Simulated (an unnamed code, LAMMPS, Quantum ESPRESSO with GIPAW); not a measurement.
# From local structure to NMR parameters in Si15H4O28

The model is an amorphous silica with Si-H groups of 47 atoms, Si15H4O28, relaxed by DFT.

```
Si H O
1.0
     9.15350    0.07738    0.47615
     0.07738    8.75220   -0.09831
     0.47615   -0.09831    8.58166
Si H O
15 4 28
Direct
  0.51966 0.21260 0.58844
  0.04948 0.23081 0.40682
  0.59853 0.01809 0.84737
  0.19445 0.28985 0.72145
  0.72091 0.15378 0.12192
  0.92112 0.66096 0.43053
  0.74155 0.38623 0.38123
  0.08225 0.90895 0.23957
  0.38192 0.73280 0.22313
  0.24107 0.44368 0.16246
  0.02345 0.06447 0.93089
  0.40776 0.75566 0.85927
  0.88385 0.81677 0.77318
  0.59878 0.94193 0.38364
  0.11073 0.60380 0.88698
  0.04586 0.55868 0.45231
  0.35026 0.35751 0.05470
  0.50213 0.65658 0.74793
  0.68199 0.88331 0.50585
  0.87797 0.15472 0.01425
  0.96479 0.77742 0.28888
  0.70151 0.32102 0.21082
  0.32501 0.56249 0.27416
  0.37186 0.27883 0.68907
  0.72050 0.87802 0.84668
  0.48601 0.08188 0.45714
  0.60030 0.35976 0.50822
  0.87757 0.75460 0.59578
  0.98901 0.96527 0.77648
  0.12330 0.23082 0.56848
  0.63053 0.13484 0.70319
  0.13627 0.46393 0.75902
  0.23544 0.72960 0.83667
  0.14556 0.32579 0.27331
  0.59179 0.12183 0.00873
  0.03859 0.05548 0.35114
  0.44117 0.93747 0.83124
  0.44033 0.71692 0.03749
  0.14602 0.18799 0.87409
  0.12828 0.54199 0.06248
  0.71402 0.01592 0.24724
  0.51261 0.79634 0.31826
  0.77971 0.56700 0.37884
  0.94801 0.68121 0.87773
  0.08135 0.94939 0.05672
  0.24802 0.85528 0.26215
  0.88199 0.29546 0.43781
```

Atoms are numbered through the whole cell, in this order.

| atom | surroundings | further | mean bond (Å) | bridge angle (°) |
| --- | --- | --- | --- | --- |
| Si1 | Q4 | next 4 Si | 1.633 | 136 |
| Si2 | Q4 | next 4 Si | 1.614 | 159 |
| Si3 | Q4 | next 4 Si | 1.636 | 132 |
| Si4 | Q4 | next 4 Si | 1.620 | 149 |
| Si5 | Q4 | next 4 Si | 1.632 | 138 |
| Si6 | HSiO3 | next 3 Si | 1.634 | 144 |
| Si7 | Q4 | next 4 Si | 1.629 | 138 |
| Si8 | Q4 | next 4 Si | 1.615 | 148 |
| Si9 | Q4 | next 4 Si | 1.627 | 142 |
| Si10 | HSiO3 | next 3 Si | 1.644 | 146 |
| Si11 | Q4 | next 4 Si | 1.624 | 141 |
| Si12 | HSiO3 | next 3 Si | 1.636 | 136 |
| Si13 | Q4 | next 4 Si | 1.632 | 142 |
| Si14 | HSiO3 | next 3 Si | 1.644 | 138 |
| Si15 | Q4 | next 4 Si | 1.633 | 140 |
| H16 | H on Si | - | - | - |
| H17 | H on Si | - | - | - |
| H18 | H on Si | - | - | - |
| H19 | H on Si | - | - | - |
| O20 | bridging Si-O-Si | - | 1.627 | 150 |
| O21 | bridging Si-O-Si | - | 1.624 | 140 |
| O22 | bridging Si-O-Si | - | 1.637 | 133 |
| O23 | bridging Si-O-Si | - | 1.648 | 125 |
| O24 | bridging Si-O-Si | - | 1.620 | 151 |
| O25 | bridging Si-O-Si | - | 1.642 | 145 |
| O26 | bridging Si-O-Si | - | 1.652 | 127 |
| O27 | bridging Si-O-Si | - | 1.625 | 136 |
| O28 | bridging Si-O-Si | - | 1.624 | 160 |
| O29 | bridging Si-O-Si | - | 1.632 | 127 |
| O30 | bridging Si-O-Si | - | 1.609 | 161 |
| O31 | bridging Si-O-Si | - | 1.635 | 131 |
| O32 | bridging Si-O-Si | - | 1.622 | 147 |
| O33 | bridging Si-O-Si | - | 1.632 | 137 |
| O34 | bridging Si-O-Si | - | 1.623 | 170 |
| O35 | bridging Si-O-Si | - | 1.635 | 129 |
| O36 | bridging Si-O-Si | - | 1.604 | 154 |
| O37 | bridging Si-O-Si | - | 1.639 | 125 |
| O38 | bridging Si-O-Si | - | 1.632 | 146 |
| O39 | bridging Si-O-Si | - | 1.623 | 139 |
| O40 | bridging Si-O-Si | - | 1.646 | 142 |
| O41 | bridging Si-O-Si | - | 1.638 | 140 |
| O42 | bridging Si-O-Si | - | 1.626 | 149 |
| O43 | bridging Si-O-Si | - | 1.634 | 132 |
| O44 | bridging Si-O-Si | - | 1.641 | 134 |
| O45 | bridging Si-O-Si | - | 1.619 | 147 |
| O46 | bridging Si-O-Si | - | 1.617 | 149 |
| O47 | bridging Si-O-Si | - | 1.623 | 151 |

**Question.** What NMR parameters does DFT with PBE give for these sites (GIPAW shieldings, PAW field gradients)?

Reference lines, from the same functional and files: 17O: δ = (263.5 − σ) / 1.182, zero at liquid water, fitted to 7 measured sites in Al2O3, Li2SO4·H2O, MgO, Na2Si2O5 and SiO2, with a scatter of 5.0 ppm (standard error over the points kept). Those crystals were relaxed in atoms and cell by the unnamed code on the PAW set used for this model (soft_1). The σ that goes into the line is σ_iso plus the shape term of a spherical sample, 6.5 ppm here. No line is used for 1H: its fit to 5 measured sites scatters by 1.0 ppm, over our bar.

σ_iso holds no macroscopic shape term. C_Q is for 17O and 2H.

| atom | σ_iso (ppm) | span (ppm) | δ_iso (ppm) | C_Q (MHz) | η_Q |
| --- | --- | --- | --- | --- | --- |
| Si1 | 425.3 | 22.5 | - | - | - |
| Si2 | 447.9 | 14.8 | - | - | - |
| Si3 | 419.8 | 23.5 | - | - | - |
| Si4 | 439.5 | 8.8 | - | - | - |
| Si5 | 426.3 | 23.9 | - | - | - |
| Si6 | 405.4 | 34.5 | - | - | - |
| Si7 | 427.1 | 39.8 | - | - | - |
| Si8 | 436.7 | 9.1 | - | - | - |
| Si9 | 430.7 | 34.4 | - | - | - |
| Si10 | 403.7 | 26.0 | - | - | - |
| Si11 | 430.8 | 25.2 | - | - | - |
| Si12 | 397.1 | 14.5 | - | - | - |
| Si13 | 431.6 | 14.8 | - | - | - |
| Si14 | 397.3 | 8.8 | - | - | - |
| Si15 | 430.0 | 24.3 | - | - | - |
| H16 | 18.72 | 4.8 | - | 0.098 | 0.01 |
| H17 | 19.04 | 5.1 | - | 0.095 | 0.02 |
| H18 | 19.34 | 6.0 | - | 0.095 | 0.01 |
| H19 | 18.80 | 8.0 | - | 0.100 | 0.04 |
| O20 | 202.5 | - | 46.1 | -6.18 | 0.09 |
| O21 | 196.1 | - | 51.5 | -5.86 | 0.29 |
| O22 | 207.6 | - | 41.8 | -6.01 | 0.37 |
| O23 | 186.9 | - | 59.3 | -5.49 | 0.46 |
| O24 | 213.5 | - | 36.8 | -6.38 | 0.18 |
| O25 | 199.7 | - | 48.5 | -6.41 | 0.19 |
| O26 | 181.2 | - | 64.1 | -5.50 | 0.39 |
| O27 | 203.2 | - | 45.5 | -5.71 | 0.36 |
| O28 | 192.6 | - | 54.5 | -6.50 | 0.08 |
| O29 | 193.8 | - | 53.4 | -5.31 | 0.53 |
| O30 | 219.2 | - | 32.0 | -6.58 | 0.04 |
| O31 | 194.3 | - | 53.0 | -5.66 | 0.44 |
| O32 | 205.8 | - | 43.3 | -6.11 | 0.18 |
| O33 | 184.6 | - | 61.2 | -5.73 | 0.38 |
| O34 | 203.6 | - | 45.2 | -6.61 | 0.01 |
| O35 | 197.8 | - | 50.1 | -5.64 | 0.49 |
| O36 | 214.6 | - | 35.8 | -6.16 | 0.11 |
| O37 | 183.7 | - | 62.0 | -5.09 | 0.42 |
| O38 | 185.2 | - | 60.7 | -5.82 | 0.17 |
| O39 | 213.6 | - | 36.7 | -5.93 | 0.32 |
| O40 | 185.2 | - | 60.8 | -6.13 | 0.18 |
| O41 | 181.4 | - | 64.0 | -5.86 | 0.24 |
| O42 | 206.3 | - | 42.9 | -6.28 | 0.15 |
| O43 | 197.0 | - | 50.7 | -5.72 | 0.24 |
| O44 | 209.7 | - | 40.0 | -6.30 | 0.34 |
| O45 | 205.4 | - | 43.6 | -6.14 | 0.09 |
| O46 | 201.1 | - | 47.3 | -5.94 | 0.14 |
| O47 | 201.9 | - | 46.6 | -6.19 | 0.17 |

Over the 11 sites of class Q4, σ_iso rises with the mean bridging angle, by 1.0 ppm for each degree (correlation +0.99). The shares of structural units belong to this one small cell, cooled at 100 K/ps, and are not those of a real glass. The Si-H groups were made from Si-F groups after the quench, so their surroundings are those of a fluorinated melt. In tests on four oxide crystals this set-up gave field gradients 4 to 9 % above those of a second PAW code at oxygen, and 6 % below at Al in corundum. Shieldings of H without the shape term lie 6.5 ppm below those of a spherical sample. Hydrogen's values are less sure: it is a fixed classical nucleus here, and the bulk susceptibility matters on its narrow scale. The response used a single k-point, (¼, ¼, ¼). In tests on three oxide cells of about 25 atoms that left errors of 1 to 3.5 ppm on Si and Al, under 1 ppm on B, Li and H and 5 to 12 ppm on O (r.m.s., against a shifted 2×2×2 mesh); other nuclei were not tested. Spans missed by up to 10 ppm on Si and Al and by tens of ppm on O, so none are given for anions.

Wall times in the study that this comes from, which may hold more runs than are used here (PBE, Si15H4O28, 47 atoms), on shared hosts:

| program | run | k-mesh | cutoff | hardware | wall time |
| --- | --- | --- | --- | --- | --- |
| unnamed code | SCF and fields at the nuclei | 2×2×2 | 420 eV | 5 threads of Intel Xeon at 2.30GHz | 22 s |

Each time is that of one step. Some steps read the files of earlier runs, which need not all be listed here.

[Logs are printed without paths, hosts, clocks, repeated set-up lines and the standing remarks that a program may print on its own settings, such as how far it seeks lower states.]

[Hosts, paths, dates, database ids (printed as entryN), source tags and the programs' standing remarks are cut or masked in the printed files.]

[Where a shifted k mesh is named, it is that of the shielding runs; field gradients and relaxations by the unnamed code can have run on the unshifted mesh.]

[This study's Quantum ESPRESSO runs used a patched development version (8.0dev).]
